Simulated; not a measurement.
# Scatterers in a linear Ga-Se chain, part 2 of 5

Wanted: T(E), conductance and thermopower of the chain with each of a few defects.

DFT PBE, plane waves, PAW; relaxation of a chain's period (the session's first sound run).

So far. Step 2 (Relaxation of atoms and period): The cell's length comes to 4.768 Å with no moment.

**3. Bands of the perfect wire**

This step: DFT PBE, plane waves, PAW; channels and complex bands of a perfect chain.

At the relaxed period the Bloch states of the perfect chain are found at each energy: those that move forward count the open channels, and those that decay describe how a disturbance dies away inside the wire itself. An energy step of 0.035 eV is under the 0.039 eV that the program asks for its thermal average at 300 K.

input.yaml reads:

```yaml
crystal:
  lattice:
    - [7.5, 0.0, 0.0]
    - [0.0, 7.5, 0.0]
    - [0.0, 0.0, 4.7679975323]
  atoms:
    - { symbol: Ga, position: [0.5, 0.5, 0.0] }
    - { symbol: Se, position: [0.5, 0.5, 0.5] }
kpoints:
  mp_grid: { grid: [1, 1, 17] }
scf:
  occupations: { method: fermi_dirac, width: 0.05 }
hamiltonian:
  xc: pbe
output:
  transmission:
    e_range: [-2, 2]
    de: 0.035
    kmesh: [1, 1]
    reduced_basis: true
    leads: [[0, 0]]
```

Started as:

```
dft run input.yaml --threads 4 --pin off --max-ram 8192MiB --backend cpu --events-out ev --progress --plain --runs-dir out
```

Numbers of over 12 decimals in the logs are rounded to 6 here.

The program printed:

```text
[...]
Crystal: 2 atoms, lattice volume = 268.200 Å³
Basis set: ecut = 420 eV, 5223 PW (Γ)
Bands: 19, of which v1, the nominal top of the filled ones, is band 15 counted from 1 (14 counted from 0)
Symmetry: 16 space group operations
[...]
k-points: 9 of 17
[...]
SCF iter   1: F=—  HF=-9251.705171 eV  |F-HF|=—  |Δ(HF+E_count)|=         —  Δρ=2.84e-3  dr2=4.04e-2  ethr=1.77e-3  ⟨swp⟩=6.1  Hψ=850  notcnv=0
[...]
SCF iter   7: F=-9251.691956 eV  HF=-9251.691956 eV  |F-HF|=5.21e-9  |Δ(HF+E_count)|=   3.66e-7  Δρ=1.10e-6  dr2=1.98e-9  ethr=3.45e-10  ⟨swp⟩=6.0  Hψ=620  notcnv=0
SCF 1 converged in 7 iterations: F = -9251.691956 eV  dr2 = 1.98e-9
[...]
transmission: 6 of 36 steps passed
transmission: 12 of 36 steps passed
[...]
transmission: 36 of 36 steps passed
SCF converged after 7 iterations
Free energy (F): -9251.691956 eV
[...]
Internal energy: -9251.685340 eV  (E = F + TS)
E sigma→0 (E₀):  -9251.688648 eV
Entropy (-TS):   -0.006616 eV (-3.308 meV/atom)
Fermi energy:    -2.940827 eV
[...]
--- Band table (eV; the first three rows and the last of 9) ---
  k-point 0: bands = [... 11 lower, -6.7063, -5.8083, -4.4243, -4.4243, 0.9457, 1.2259, 1.2259, 2.5490]
  k-point 1: bands = [... 11 lower, -7.0569, -5.3967, -4.4071, -4.4071, 0.9689, 1.1317, 1.1317, 2.5717]
  k-point 2: bands = [... 11 lower, -7.5972, -4.6736, -4.3563, -4.3563, 0.8796, 0.8796, 1.0386, 2.6399]
  k-point 8: bands = [... 11 lower, -9.4760, -3.7510, -3.7510, -0.9086, -0.9086, 0.3955, 2.3196, 2.7115]
--- Transmission ---
  basis      : 497 plane waves across, 6 finite elements along
  points     : 1, standing for a mesh of 1 x 1
  filling    : by the input's occupations and mesh, since the crystals that have channels conduct as metals do. If one of these is a semiconductor, that mesh has misplaced its level
  energies   : 115 from -2.000000 to 1.990000 eV about the Fermi level, 0.035000 eV apart; the leads are filled to 0.000000 eV, and channels, transmission and decay are at -0.005000 eV
  crystal 0  : Ga1Se1, at the sites [0, 0], period 4.7680 Å: whole cells are its period
    offset         : up to 0.0000 Å between an atom of the period and one for which it stands
    filled         : 167.9 meV under the level at which it is neutral
    channels       : 1.000000e0 a spin
    conductance    : 1.3774e14 S/m² at 300 K; may be off by some 0.0 % by where its bands' edges are placed, 0.0 % from the distance to neutral
```

Run time: 6.9 s. Hardware: 4 threads of Intel Xeon Platinum 8375C at 2.90GHz (Ice Lake), shared host; peak memory 0.59 GiB.

This step gave:

```yaml
energy_at_zero_smearing: -9251.6886 eV
channels_at_the_energy_nearest_the_fermi_level_one_spin: 1
conductance_of_the_lead_as_this_run_defines_it: 1.0000 G₀
band_gap: 0 eV
```

Table of open channels of the lead, one spin by energy, zero at the Fermi level:

energy (eV), open channels of the lead, one spin and a bar from the least value:
```
    -2.00       1.00 
    -1.90       1.00 
    -1.79       1.00 
    -1.69       1.00 
    -1.58       1.00 
    -1.48       3.00 ##############################
    -1.37       3.00 ##############################
    -1.23       3.00 ##############################
    -1.12       3.00 ##############################
    -1.02       3.00 ##############################
    -0.92       3.00 ##############################
    -0.81       3.00 ##############################
    -0.70       1.00 
    -0.60       1.00 
    -0.49       1.00 
    -0.39       1.00 
    -0.28       1.00 
    -0.18       1.00 
    -0.07       1.00 
    -0.01       1.00 
     0.07       1.00 
     0.17       1.00 
     0.28       1.00 
     0.38       1.00 
     0.48       1.00 
     0.59       1.00 
     0.69       1.00 
     0.80       1.00 
     0.91       1.00 
     1.01       1.00 
     1.11       1.00 
     1.22       1.00 
     1.36       1.00 
     1.47       1.00 
     1.57       1.00 
     1.68       1.00 
     1.78       1.00 
     1.89       1.00 
     1.99       1.00
```

The slowest values at each energy, most degenerate partners merged, listed up to 1.5 1/Å. The Im kz of the slowest decaying states by energy, zero at the Fermi level:

```tsv
energy (eV)	decay 1 (Å⁻¹)	decay 2 (Å⁻¹)	decay 3 (Å⁻¹)	decay 4 (Å⁻¹)
-2.000	0.404	1.26	1.41	-
-1.790	0.316	1.23	1.39	-
-1.615	0.211	1.21	1.37	1.49
-1.405	1.19	1.35	1.48	1.49
-1.195	1.17	1.33	1.46	1.47
-0.985	1.14	1.31	1.44	1.45
-0.810	1.12	1.29	1.42	1.44
-0.600	0.174	1.09	1.27	1.41
-0.390	0.227	1.07	1.25	1.39
-0.215	0.253	1.04	1.23	1.37
-0.005	0.271	1.02	1.21	1.35
0.205	0.280	0.989	1.18	1.33
0.415	0.282	0.960	1.16	1.31
0.590	0.279	0.935	1.14	1.29
0.800	0.270	0.905	1.11	1.27
1.010	0.256	0.873	1.09	1.25
1.185	0.240	0.846	1.07	1.23
1.395	0.214	0.812	1.04	1.21
1.605	0.180	0.776	1.01	1.19
1.815	0.129	0.739	0.986	1.17
```

By hand: the program gives 1.3774 × 10^14 S/m² over the cell's cross-section of 56.25 Å² = 5.625 × 10^-19 m², so one cell conducts 7.748 × 10^-5 S. Divided by G0 = 2e²/h = 7.748 × 10^-5 S this is 1.000 G0, a resistance of 12.9 kΩ.

At the computed energy nearest the Fermi level there are 1 channel a spin, and the thermal average gives 1.000 G₀.

**4. Relaxing the junction, spin collinear, start atoms**

This step: DFT PBE, plane waves, PAW; relaxation of a junction in a chain, ends held.

System of this step: linear Ga-Se chain, one Ga replaced by Cr. The cell holds 14 atoms: 6 Ga, 7 Se and 1 Cr. Cell: a = 7.500 Å, b = 7.500 Å, c = 33.682 Å, α = 90.0°, β = 90.0°, γ = 90.0°. Regions: held atoms, 12 atoms (6 Ga and 6 Se); free atoms, 2 atoms (1 Cr and 1 Se). Vacuum lies along a and b. The structure's axis is c.

2 atoms at the defect are free to relax, while 12 stay where the perfect chain has them, so that the ends still repeat as a lead.

input.yaml reads:

```yaml
crystal:
  lattice:
    - [7.5, 0.0, 0.0]
    - [0.0, 7.5, 0.0]
    - [0.0, 0.0, 33.6819827264]
  atoms:
    - { symbol: Ga, position: [0.5, 0.5, 0.0] }
    - { symbol: Se, position: [0.5, 0.5, 0.070779645] }
    - { symbol: Ga, position: [0.5, 0.5, 0.141559289] }
    - { symbol: Se, position: [0.5, 0.5, 0.212338934] }
    - { symbol: Ga, position: [0.5, 0.5, 0.283118578] }
    - { symbol: Se, position: [0.5, 0.5, 0.353898223] }
    - { symbol: Cr, position: [0.5, 0.5, 0.429220355], spin: 5.0 }
    - { symbol: Se, position: [0.5, 0.5, 0.504542488] }
    - { symbol: Ga, position: [0.5, 0.5, 0.575322133] }
    - { symbol: Se, position: [0.5, 0.5, 0.646101777] }
    - { symbol: Ga, position: [0.5, 0.5, 0.716881422] }
    - { symbol: Se, position: [0.5, 0.5, 0.787661066] }
    - { symbol: Ga, position: [0.5, 0.5, 0.858440711] }
    - { symbol: Se, position: [0.5, 0.5, 0.929220355] }
magnetization:
  spin_polarized: true
kpoints:
  mp_grid: { grid: [1, 1, 2] }
scf:
  occupations: { method: fermi_dirac, width: 0.05 }
hamiltonian:
  xc: pbe
relax:
  constraints: [{ sites: [0, 1, 2, 3, 4, 5, 8, 9, 10, 11, 12, 13] }]
  f_tol: 0.03
  max_steps: 40
```

The program printed:

```text
Warning: crystal.symmetry: narrowed to the stabiliser of the relax constraints — unitary ops 16 → 8; lowered at sites 5, 7 (the operations that carried what is held of a site onto what its image site leaves free; the constrained walk keeps no symmetry that its constraints do not admit)
[...]
Crystal: 14 atoms, lattice volume = 1894.612 Å³
Basis set: ecut = 420 eV, 37081 PW (Γ), exchange–correlation on 108×108×480 points (8 copies of the dense FFT grid, shifted against one another)
Bands: 126, of which v1, the nominal top of the filled ones, is band 102 counted from 1 (101 counted from 0)
Symmetry: 8 space group operations
k-points: 2
[...]
Starting moments: Σ|m| = 5 μB on 1 of 14 sites
[...]
SCF iter   1: F=—  HF=-64358.575858 eV  |F-HF|=—  |Δ(HF+E_count)|=         —  Δρ=1.07e-2 (↑1.07e-2 ↓8.33e-3)  dr2=1.57e1  dr2_m=2.53e-1  M=4.173 μB ∫|m|=4.496 μB  β_m=0.30  ethr=3.10e-3  ⟨swp⟩=6.0  Hψ=1668  notcnv=0  defer=5
[...]
SCF iter   2: F=—  HF=-64355.246004 eV  |F-HF|=—  |Δ(HF+E_count)|=    3.33e0  Δρ=4.89e-3 (↑4.89e-3 ↓4.06e-3)  dr2=3.46e0  dr2_m=3.97e-2  M=4.697 μB ∫|m|=5.014 μB  β_m=0.35  ethr=3.10e-3  ⟨swp⟩=3.0  Hψ=744  notcnv=0  defer=67
[...]
spin=Collinear: LDOS preconditioning applied to the charge; magnetization (m = ρ↑ − ρ↓) channel mixes plain (no charge-response kernel on spin).
SCF iter   3: F=—  HF=-64354.747165 eV  |F-HF|=—  |Δ(HF+E_count)|=   4.99e-1  Δρ=2.61e-3 (↑2.40e-3 ↓2.61e-3)  dr2=1.31e0  dr2_m=1.32e-2  M=4.574 μB ∫|m|=5.026 μB  β_m=0.53  ethr=1.70e-3  ⟨swp⟩=2.2  Hψ=571  notcnv=0  defer=67
[...]
SCF iter   9: F=-64354.627075 eV  HF=-64354.627080 eV  |F-HF|=5.04e-6  |Δ(HF+E_count)|=   8.57e-6  Δρ=1.14e-5 (↑1.14e-5 ↓6.62e-6)  dr2=7.38e-6  dr2_m=7.15e-7  M=4.149 μB ∫|m|=5.061 μB  ethr=1.10e-8  ⟨swp⟩=3.0  Hψ=1836  notcnv=0
smearing (spin ↑): bands 103 to 104 share 1.123 electrons (they would hold 1.074 with every lower band full and every higher one empty; bands counted from 0; each is filled to between 0.5599 and 0.5626 of a full level; at each k-point the levels lie within 2.1e-11 eV, against a smearing width of 0.0500 eV). The entropy term TS of this state is 0.0872 eV
SCF 1 converged in 9 iterations: F = -64354.627075 eV  dr2 = 7.38e-6
[...]
relax step   1: F+E_penalty+E_count = -64354.62707545 eV  Δ(F+E_penalty+E_count) = +0.000e0 eV  max|allowed force component| = 6.456e-1 eV/Å  Δτ_max = 0.0000 Å  (9 SCF iters, dr2 threshold 2.25e-5 eV, accepted)
[...]
SCF iter  10: F=-64354.657336 eV  HF=-64354.657356 eV  |F-HF|=2.05e-5  |Δ(HF+E_count)|=   4.59e-6  Δρ=2.14e-5 (↑2.14e-5 ↓3.14e-6)  dr2=2.19e-5  dr2_m=1.70e-6  M=4.060 μB ∫|m|=5.049 μB  ethr=5.16e-10  ⟨swp⟩=1.0  Hψ=1435  notcnv=0
[...]
SCF 2 converged in 10 iterations: F = -64354.657336 eV  dr2 = 2.19e-5
relax step   2: F+E_penalty+E_count = -64354.65733567 eV  Δ(F+E_penalty+E_count) = -3.026e-2 eV  max|allowed force component| = 5.537e-1 eV/Å  Δτ_max = 0.0524 Å  (10 SCF iters, dr2 threshold 2.60e-5 eV, accepted)
SCF iter   1: F=—  HF=-64354.758624 eV  |F-HF|=—  |Δ(HF+E_count)|=         —  Δρ=1.97e-3 (↑1.97e-3 ↓1.89e-3)  dr2=2.58e-1  dr2_m=4.46e-2  M=3.993 μB ∫|m|=4.949 μB  β_m=0.30  ethr=1.15e-3  ⟨swp⟩=4.5  Hψ=1044  notcnv=0  defer=49
[...]
SCF iter  11: F=-64354.705540 eV  HF=-64354.705544 eV  |F-HF|=3.97e-6  |Δ(HF+E_count)|=   4.13e-7  Δρ=9.08e-6 (↑9.08e-6 ↓2.88e-6)  dr2=4.48e-6  dr2_m=2.83e-7  M=3.987 μB ∫|m|=4.956 μB  ethr=2.40e-9  ⟨swp⟩=2.0  Hψ=1314  notcnv=0
[...]
SCF 3 converged in 11 iterations: F = -64354.705540 eV  dr2 = 4.48e-6
relax step   3: F+E_penalty+E_count = -64354.70554005 eV  Δ(F+E_penalty+E_count) = -4.820e-2 eV  max|allowed force component| = 1.398e-1 eV/Å  Δτ_max = 0.1950 Å  (11 SCF iters, dr2 threshold 1.92e-5 eV, accepted)
[...]
relax step   4: F+E_penalty+E_count = -64354.70631340 eV  Δ(F+E_penalty+E_count) = -7.733e-4 eV  max|allowed force component| = 7.853e-2 eV/Å  Δτ_max = 0.0237 Å  (12 SCF iters, dr2 threshold 1.24e-6 eV, accepted)
SCF iter   1: F=—  HF=-64354.706903 eV  |F-HF|=—  |Δ(HF+E_count)|=         —  Δρ=1.47e-4 (↑1.47e-4 ↓1.29e-4)  dr2=2.74e-4  dr2_m=3.07e-4  M=3.983 μB ∫|m|=4.968 μB  β_m=0.65  ethr=6.22e-7  ⟨swp⟩=2.0  Hψ=1036  notcnv=0  defer=58
[...]
SCF iter   9: F=-64354.706598 eV  HF=-64354.706598 eV  |F-HF|=6.16e-8  |Δ(HF+E_count)|=  1.89e-10  Δρ=1.06e-6 (↑1.06e-6 ↓4.60e-7)  dr2=6.96e-8  dr2_m=3.29e-9  M=3.983 μB ∫|m|=4.967 μB  ethr=4.90e-11  ⟨swp⟩=2.0  Hψ=1399  notcnv=0
[...]
SCF 5 converged in 9 iterations: F = -64354.706598 eV  dr2 = 6.96e-8
relax step   5: F+E_penalty+E_count = -64354.70659838 eV  Δ(F+E_penalty+E_count) = -2.850e-4 eV  max|allowed force component| = 1.356e-2 eV/Å  Δτ_max = 0.0051 Å  (9 SCF iters, accepted)
SCF converged after 9 iterations
Magnetization: 3.9830 μB (103.9915 up, 100.0085 down)
Absolute magnetization: 4.9474 μB (∫|ρ↑−ρ↓|, with the PAW one-centre terms)
[...]
Per-site moments (μB) at R_I (Å): [(0.00234722, 0.983399), (-0.00146742, 0.983399), (-0.000365539, 0.983399), (0.00156482, 0.983399), (0.010486, 0.983399), (-0.075990, 0.983399), (3.439427, 0.977161), (-0.154291, 0.977161), (0.00686611, 0.983399), (0.0042825, 0.983399), (0.00130666, 0.983399), (-0.0024963, 0.983399), (0.000775304, 0.983399), (0.00442025, 0.983399)]
Free energy (F): -64354.706598 eV
[...]
Internal energy: -64354.623237 eV  (E = F + TS)
E sigma→0 (E₀):  -64354.664917 eV
Entropy (-TS):   -0.083362 eV (-5.954 meV/atom)
Fermi energy:    -2.634030 eV
[...]
--- Forces (eV/Å), atoms counted from 1 ---
  atom   1  Ga    -0.00000000     0.00000000     0.14990316
  atom   2  Se     0.00000000     0.00000000    -0.26094287
  atom   3  Ga     0.00000000     0.00000000    -0.20980240
  atom   4  Se     0.00000000     0.00000000     0.30227513
  atom   5  Ga     0.00000000     0.00000000     0.49606710
  atom   6  Se    -0.00000000     0.00000000     0.13322979
  atom   7  Cr    -0.00000000     0.00000000     0.00715827
  atom   8  Se     0.00000000     0.00000000    -0.01356215
  atom   9  Ga     0.00000000     0.00000000    -1.09303438
  atom  10  Se     0.00000000     0.00000000     0.52101849
  atom  11  Ga    -0.00000000     0.00000000     0.17339304
  atom  12  Se     0.00000000     0.00000000    -0.38933966
  atom  13  Ga     0.00000000     0.00000000    -0.09171729
  atom  14  Se    -0.00000000     0.00000000     0.27531371
  max |Σ_I F_I| component: 4.00e-5 eV/Å
--- Relaxed structure (5 steps of the walk, 5 accepted, 0 SCFs on fresh bases) ---
  F+E_penalty+E_count = -64354.70659838 eV   max|allowed force component| = 1.356e-2 eV/Å
  atoms:
    - { symbol: Ga, position: [0.5, 0.5, -7.142855156556343e-11] }
    - { symbol: Se, position: [0.5, 0.5, 0.070780] }
    - { symbol: Ga, position: [0.5, 0.5, 0.141559] }
    - { symbol: Se, position: [0.5, 0.5, 0.212339] }
    - { symbol: Ga, position: [0.5, 0.5, 0.283119] }
    - { symbol: Se, position: [0.5, 0.5, 0.353898] }
    - { symbol: Cr, position: [0.5, 0.5, 0.426481] }
    - { symbol: Se, position: [0.5, 0.5, 0.496812] }
    - { symbol: Ga, position: [0.5, 0.5, 0.575322] }
    - { symbol: Se, position: [0.5, 0.5, 0.646102] }
    - { symbol: Ga, position: [0.5, 0.5, 0.716881] }
    - { symbol: Se, position: [0.5, 0.5, 0.787661] }
    - { symbol: Ga, position: [0.5, 0.5, 0.858441] }
    - { symbol: Se, position: [0.5, 0.5, 0.929220] }
```

Wall time 93 s (4 threads); peak memory 4.2 GiB; 5.6 min of CPU time.

The steps of the relaxation:

```tsv
step	energy less that of the first step (eV)	largest force component (eV/Å)
1	0.0000	0.6456
2	-0.0303	0.5537
3	-0.0785	0.1398
4	-0.0792	0.0785
5	-0.0795	0.0136
```

The atoms that moved most (Å):

```tsv
atom	dx	dy	dz	length
Se8	0.000	0.000	-0.260	0.260
Cr7	0.000	0.000	-0.092	0.092
```

Numbers from this step:

```yaml
energy_at_zero_smearing: -64354.6649 eV
total_moment: 3.983 μB
absolute_moment: 4.947 μB
```

Site moment by atom:

```tsv
atom	site moment (μB)
Ga1	0.00
Se2	0.00
Ga3	0.00
Se4	0.00
Ga5	0.01
Se6	-0.08
Cr7	3.44
Se8	-0.15
Ga9	0.01
Se10	0.00
Ga11	0.00
Se12	0.00
Ga13	0.00
Se14	0.00
```

The largest force component on a free atom ends at 0.014 eV/Å, under the limit of 0.03. Cr ends nearest to Se at 2.37 Å and Se at 2.44 Å; its sphere holds +3.44 μB.

(Continued in part 3 of 5.)

[Logs are printed without paths, hosts, clocks, repeated set-up lines and the standing remarks that a program may print on its own settings, such as how far it seeks lower states.]

[Hosts, paths, dates, database ids (printed as entryN), source tags and the programs' standing remarks are cut or masked in the printed files.]
